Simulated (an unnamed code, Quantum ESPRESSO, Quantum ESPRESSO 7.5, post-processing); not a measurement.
**Na chain with one bond drawn out by 1.0 Å: ballistic transmission**

How well does the junction conduct in the ballistic limit? It is: Na chain with one bond drawn out by 1.0 Å.

Method: plane-wave DFT, PBEsol, GBRV ultrasoft pseudopotentials (cross-check by the unnamed code with PAW datasets), in Quantum ESPRESSO 7.5.

Most raw output is cut from this account.

## 1. Starting point

The cell holds 12 atoms: 12 Na. Cell: a = 7.500 Å, b = 7.500 Å, c = 40.600 Å, α = 90.0°, β = 90.0°, γ = 90.0°. Regions: left lead, 6 atoms (6 Na); right lead, 6 atoms (6 Na). Vacuum lies along a and b. The structure is stacked along c, and the current runs across the ab planes.

Structure file:

```cif
data_structure
_symmetry_space_group_name_H-M 'P 1'
_symmetry_Int_Tables_number 1
_cell_length_a 7.5000
_cell_length_b 7.5000
_cell_length_c 40.6000
_cell_angle_alpha 90.000
_cell_angle_beta 90.000
_cell_angle_gamma 90.000
_cell_volume 2283.75
loop_
_atom_site_label
_atom_site_type_symbol
_atom_site_fract_x
_atom_site_fract_y
_atom_site_fract_z
_atom_site_occupancy
Na1 Na 0.50000 0.50000 0.00000 1
Na2 Na 0.50000 0.50000 0.08128 1
Na3 Na 0.50000 0.50000 0.16256 1
Na4 Na 0.50000 0.50000 0.24384 1
Na5 Na 0.50000 0.50000 0.32512 1
Na6 Na 0.50000 0.50000 0.40640 1
Na7 Na 0.50000 0.50000 0.51232 1
Na8 Na 0.50000 0.50000 0.59360 1
Na9 Na 0.50000 0.50000 0.67488 1
Na10 Na 0.50000 0.50000 0.75616 1
Na11 Na 0.50000 0.50000 0.83744 1
Na12 Na 0.50000 0.50000 0.91872 1
```

## 2. Self-consistent run

One periodic cell holds a stretch of lead, the junction and more lead; the atoms stay as built.

File scf.in:

```
&control
  prefix = 'scf'
  outdir = './out'
  pseudo_dir = './pseudo'
  calculation = 'scf'
  tprnfor = .true.
/
&system
  ibrav = 0
  nat = 12
  ntyp = 1
  ecutwfc = 34
  ecutrho = 170
  occupations = 'smearing'
  smearing = 'mv'
  degauss = 0.01
/
&electrons
  conv_thr = 1e-07
  mixing_beta = 0.25
  electron_maxstep = 120
  mixing_mode = 'local-TF'
/
ATOMIC_SPECIES
  Na  22.9898  na_pbesol_v1.5.uspp.F.UPF
CELL_PARAMETERS angstrom
  7.50000000000000 0.00000000000000 0.00000000000000
  0.00000000000000 7.50000000000000 0.00000000000000
  0.00000000000000 0.00000000000000 40.59999999999999
ATOMIC_POSITIONS crystal
  Na  0.500000000000 0.500000000000 0.000000000000
  Na  0.500000000000 0.500000000000 0.081280788177
  Na  0.500000000000 0.500000000000 0.162561576355
  Na  0.500000000000 0.500000000000 0.243842364532
  Na  0.500000000000 0.500000000000 0.325123152709
  Na  0.500000000000 0.500000000000 0.406403940887
  Na  0.500000000000 0.500000000000 0.512315270936
  Na  0.500000000000 0.500000000000 0.593596059113
  Na  0.500000000000 0.500000000000 0.674876847291
  Na  0.500000000000 0.500000000000 0.756157635468
  Na  0.500000000000 0.500000000000 0.837438423645
  Na  0.500000000000 0.500000000000 0.918719211823
K_POINTS automatic
  1 1 3 0 0 0
```

Run with:

```console
OMP_NUM_THREADS=1 mpirun -n 4 pw.x -nk 1 -in scf.in > scf.out
```

This step gave:

```
free energy  : -15530.7168 eV
Fermi energy : -2.252 eV
```

The run needed 26 iterations to bring the estimated error under 1e-07 Ry; the largest force on any atom, held or free, is 0.16 eV/Å.

## 3. Transmission with pwcond.x

prefixt takes both regions from one run: the lead from 0 to bdl, the scattering region from bdl to bds (units of alat). ikind = 1 puts the same lead on both sides. The program's T_tot counts both spins in a run without spin; the tables below give T per spin.

File cond.in:

```
&inputcond
  outdir = './out'
  prefixt = 'scf'
  tran_file = 'cond.dat'
  bdl = 0.8800000000
  bds = 5.4133333333
  ikind = 1
  ewind = 4.0
  epsproj = 1e-05
  nz1 = 7
  energy0 = 2.0
  denergy = -0.1
/
1
  0.00000000 0.00000000 1.00000000
41
```

Run with:

```console
OMP_NUM_THREADS=1 mpirun -n 4 pwcond.x -in cond.in > cond.out
```

The run finished, but its numbers are not taken as the system's. The fault: a transmission that the second code doesn't bear out within a factor of two.

## 4. Transmission with pwcond.x

File cond.w.in:

```
&inputcond
  outdir = './out'
  prefixt = 'scf'
  tran_file = 'cond.w.dat'
  bdl = 0.8800000000
  bds = 5.4133333333
  ikind = 1
  ewind = 6.0
  epsproj = 1e-07
  nz1 = 7
  energy0 = 2.0
  denergy = -0.1
/
1
  0.00000000 0.00000000 1.00000000
41
```

Run with:

```console
OMP_NUM_THREADS=1 mpirun -n 4 pwcond.x -in cond.w.in > cond.w.out
```

The run finished, but its numbers are not taken as the system's. The fault: a transmission that the second code doesn't bear out within a factor of two.

## 5. Transmission with pwcond.x, with nenergy = 0

One more run, with a changed input.

cond.bad.in is the input of step 3 with these lines changed:

```diff
@@ -3,3 +3,3 @@
   prefixt = 'scf'
-  tran_file = 'cond.dat'
+  tran_file = 'cond.bad.dat'
   bdl = 0.8800000000
@@ -15,2 +15,2 @@
   0.00000000 0.00000000 1.00000000
-41
+0
```

Run with:

```console
OMP_NUM_THREADS=1 mpirun -n 4 pwcond.x -in cond.bad.in > cond.bad.out
```

The run finished, but its numbers are not taken as the system's. The fault: no energies.

## 6. The same in the unnamed code

As a check, the same structure is run in the unnamed code.

Level of this step: plane-wave DFT, PBEsol, unnamed-code PAW (unnamed code).

File input.yaml:

```yaml
crystal:
  lattice:
    - [7.5, 0.0, 0.0]
    - [0.0, 7.5, 0.0]
    - [0.0, 0.0, 40.6]
  atoms:
    - { symbol: Na, position: [0.5, 0.5, 0.0] }
    - { symbol: Na, position: [0.5, 0.5, 0.0812807882] }
    - { symbol: Na, position: [0.5, 0.5, 0.1625615764] }
    - { symbol: Na, position: [0.5, 0.5, 0.2438423645] }
    - { symbol: Na, position: [0.5, 0.5, 0.3251231527] }
    - { symbol: Na, position: [0.5, 0.5, 0.4064039409] }
    - { symbol: Na, position: [0.5, 0.5, 0.5123152709] }
    - { symbol: Na, position: [0.5, 0.5, 0.5935960591] }
    - { symbol: Na, position: [0.5, 0.5, 0.6748768473] }
    - { symbol: Na, position: [0.5, 0.5, 0.7561576355] }
    - { symbol: Na, position: [0.5, 0.5, 0.8374384236] }
    - { symbol: Na, position: [0.5, 0.5, 0.9187192118] }
kpoints:
  mp_grid: { grid: [1, 1, 4] }
hamiltonian:
  xc: pbesol
scf:
  occupations: { method: fermi_dirac, width: 0.1 }
  convergence: { dr2_threshold: 1.0e-08 }
output:
  transmission:
    leads: [[0, 1]]
    e_range: [-2.0, 2.0]
    de: 0.05
    kmesh: [1, 1]
    reduced_basis: true
  write_potential: true
  write_density: true
  volumetric_format: npy
  elf: true
```

Run with:

```console
dft run input.yaml --threads 4 --pin off --max-ram 8192MiB --backend cpu --events-out ev --progress --plain --runs-dir out
```

Run time: 44 s. Hardware: 4 threads; peak memory 2.5 GiB; 2.6 min of CPU time.

This step gave:

```
free energy                                  : -17704.0583 eV
energy at zero smearing                      : -17703.9357 eV
smearing term TS                             : 0.2451 eV
Fermi energy                                 : -2.213 eV
symmetry operations                          : 16
transmission at the Fermi level, one spin    : 0.8783
lead channels at the Fermi level, one spin   : 1
step of the lead's Hamiltonian over a period : 1.5 meV
```

Per spin. The transmission by energy, zero at the Fermi level:

energy (eV), transmission and a bar:
```
   -2.000      0.000 
   -1.800      0.000 
   -1.600      0.000 
   -1.400      0.000 
   -1.200      0.000 
   -1.000      0.000 
   -0.800      0.268 ########
   -0.600      0.597 ##################
   -0.400      0.749 ######################
   -0.200      0.840 #########################
    0.000      0.878 ##########################
    0.200      0.884 ###########################
    0.400      0.896 ###########################
    0.600      0.922 ############################
    0.800      0.948 ############################
    1.000      0.969 #############################
    1.200      0.985 ##############################
    1.400      0.997 ##############################
    1.550      1.000 ##############################
    1.600      1.000 ##############################
    1.800      0.984 ##############################
    2.000      0.889 ###########################
```

Per spin. The open channels by energy, zero at the Fermi level:

```csv
energy (eV),open channels
-2.00,0
-1.85,0
-1.70,0
-1.60,0
-1.45,0
-1.30,0
-1.15,0
-1.05,0
-0.90,0
-0.75,1
-0.60,1
-0.50,1
-0.35,1
-0.20,1
-0.05,1
0.00,1
0.05,1
0.20,1
0.35,1
0.50,1
0.60,1
0.75,1
0.90,1
1.05,1
1.15,1
1.30,1
1.45,1
1.60,1
1.70,1
1.85,1
2.00,1
```

ELF in the ca plane at fractional y = 0.500, with atoms of Na within 0.2 Å of it. It is the smooth field of the valence electrons, not physical close to the nuclei.

Values, 11 rows by 16 columns, each cell a mean:
```
0.47 0.49 0.54 0.59 0.60 0.56 0.53 0.54 0.55 0.55 0.57 0.57 0.55 0.54 0.55 0.54
0.67 0.70 0.71 0.76 0.79 0.74 0.70 0.74 0.73 0.72 0.75 0.76 0.72 0.73 0.75 0.72
0.75 0.87 0.64 0.72 0.91 0.74 0.61 0.87 0.82 0.59 0.83 0.88 0.62 0.73 0.90 0.70
0.35 0.73 0.10 0.18 0.84 0.23 0.09 0.68 0.44 0.07 0.45 0.69 0.09 0.22 0.83 0.17
0.19 0.39 0.37 0.28 0.45 0.24 0.41 0.35 0.20 0.47 0.20 0.36 0.41 0.24 0.44 0.28
0.27 0.28 0.43 0.38 0.31 0.35 0.45 0.27 0.24 0.45 0.24 0.27 0.45 0.35 0.30 0.38
0.17 0.48 0.24 0.18 0.56 0.16 0.28 0.42 0.22 0.33 0.22 0.43 0.28 0.16 0.55 0.18
0.49 0.81 0.22 0.32 0.90 0.38 0.19 0.78 0.59 0.16 0.59 0.79 0.19 0.37 0.88 0.31
0.77 0.84 0.73 0.79 0.89 0.79 0.71 0.86 0.83 0.71 0.84 0.87 0.72 0.78 0.87 0.77
0.60 0.63 0.66 0.71 0.73 0.69 0.65 0.67 0.68 0.67 0.70 0.70 0.67 0.67 0.69 0.67
0.43 0.45 0.51 0.56 0.57 0.53 0.50 0.50 0.51 0.52 0.54 0.54 0.52 0.51 0.52 0.51
```
Columns run along c (16.0 Å, from fractional 0.61 to 1.00 of the cell), rows up along a (7.5 Å). Atoms in or near the plane, at fractional coordinates: Na at (0.67, 0.50), Na at (0.76, 0.50), Na at (0.84, 0.50), Na at (0.92, 0.50).

Valence density in the ca plane at fractional y = 0.500, with atoms of Na within 0.2 Å of it. It is the smooth field of the valence electrons, not physical close to the nuclei.

Ten steps, logarithmic in the rise over the least value, from '0' (0 e/Å³) to '9' (17 e/Å³), each cell a mean:
```
00000000000000000000000000000000000000000000
00000000000000000000000000000000000000000000
00000000000000000000000000000000000000000000
00000000000000000000000000000000000000000000
00000000000000000000000000000000000000000000
00000000000000000000000000000000000000000000
00000000000000000000000000000000000000000000
10000012210000012210000012210000012210000002
31000147741000147741000037741000037751000036
61000179961000169972000169972000159972000159
51000169851000158961000158961000148962000148
20000024420000024420000024520000014530000014
00000000000000000000000000000000000000000000
00000000000000000000000000000000000000000000
00000000000000000000000000000000000000000000
00000000000000000000000000000000000000000000
00000000000000000000000000000000000000000000
00000000000000000000000000000000000000000000
00000000000000000000000000000000000000000000
00000000000000000000000000000000000000000000
```
Columns run along c (16.0 Å, from fractional 0.61 to 1.00 of the cell), rows up along a (7.5 Å). Atoms in or near the plane, at fractional coordinates: Na at (0.67, 0.50), Na at (0.76, 0.50), Na at (0.84, 0.50), Na at (0.92, 0.50).

## 7. All levels side by side

All levels:

```csv
step,T at the Fermi level (per spin),conductance (G0),r.m.s. T(E) from the first,CPU time of the step (s),peak memory (GiB)
unnamed code,0.8783,-,0,158.8,2.461
pwcond,0,0,0.1377,-,-
"pwcond, changed setting",0,0,0.1377,-,-
```

Per spin. The transmission by energy, zero at the Fermi level:

```csv
energy (eV),unnamed code,pwcond,"pwcond, changed setting"
-2.00,0,0,0
-1.90,0,0,0
-1.70,0,0,0
-1.60,0,0,0
-1.40,0,0,0
-1.30,0,0,0
-1.20,0,0,0
-1.00,0,0,0
-0.90,0,0,0
-0.80,0.268,0.228,0.228
-0.60,0.597,0.574,0.574
-0.50,0.685,0.662,0.662
-0.30,0.800,0.783,0.783
-0.20,0.840,0.819,0.819
-0.10,0.866,0.839,0.839
0.00,0.878,0,0
0.10,0.882,0.862,0.862
0.20,0.884,0.872,0.872
0.30,0.888,0.883,0.883
0.50,0.908,0.908,0.908
0.60,0.922,0.920,0.920
0.80,0.948,0.945,0.945
0.90,0.959,0.957,0.957
1.00,0.969,0.967,0.967
1.20,0.985,0.984,0.984
1.30,0.991,0.991,0.991
1.40,0.997,0.996,0.996
1.60,1.000,1.000,1.000
1.70,0.996,0.997,0.997
1.90,0.956,0.963,0.963
2.00,0.889,0.905,0.905
```

## 8. What came out

```yaml
conductance_by_pwcond_in_doubt: 0 G₀
conductance_by_dft: 0.878 G₀
```

What this shows: pwcond (PBEsol, GBRV ultrasoft) gives 0 G₀ and the unnamed code (PAW) 0.878 G₀ a cell at the Fermi level; the pwcond value is in doubt, since its lead, cut out of the junction cell, has no channel at the Fermi level while the second code's lead has. No independent third code was run. The geometry is as built, not relaxed, and the leads are short.

[Logs are printed without paths, hosts, clocks, repeated set-up lines and the standing remarks that a program may print on its own settings, such as how far it seeks lower states.]

[Hosts, paths, dates, database ids (printed as entryN), source tags and the programs' standing remarks are cut or masked in the printed files.]

[Maps of the electrostatic potential energy from the unnamed code leave out the sawtooth potential of an applied field or a dipole correction, so their vacuum need not be flat; planar profiles and work functions include it.]
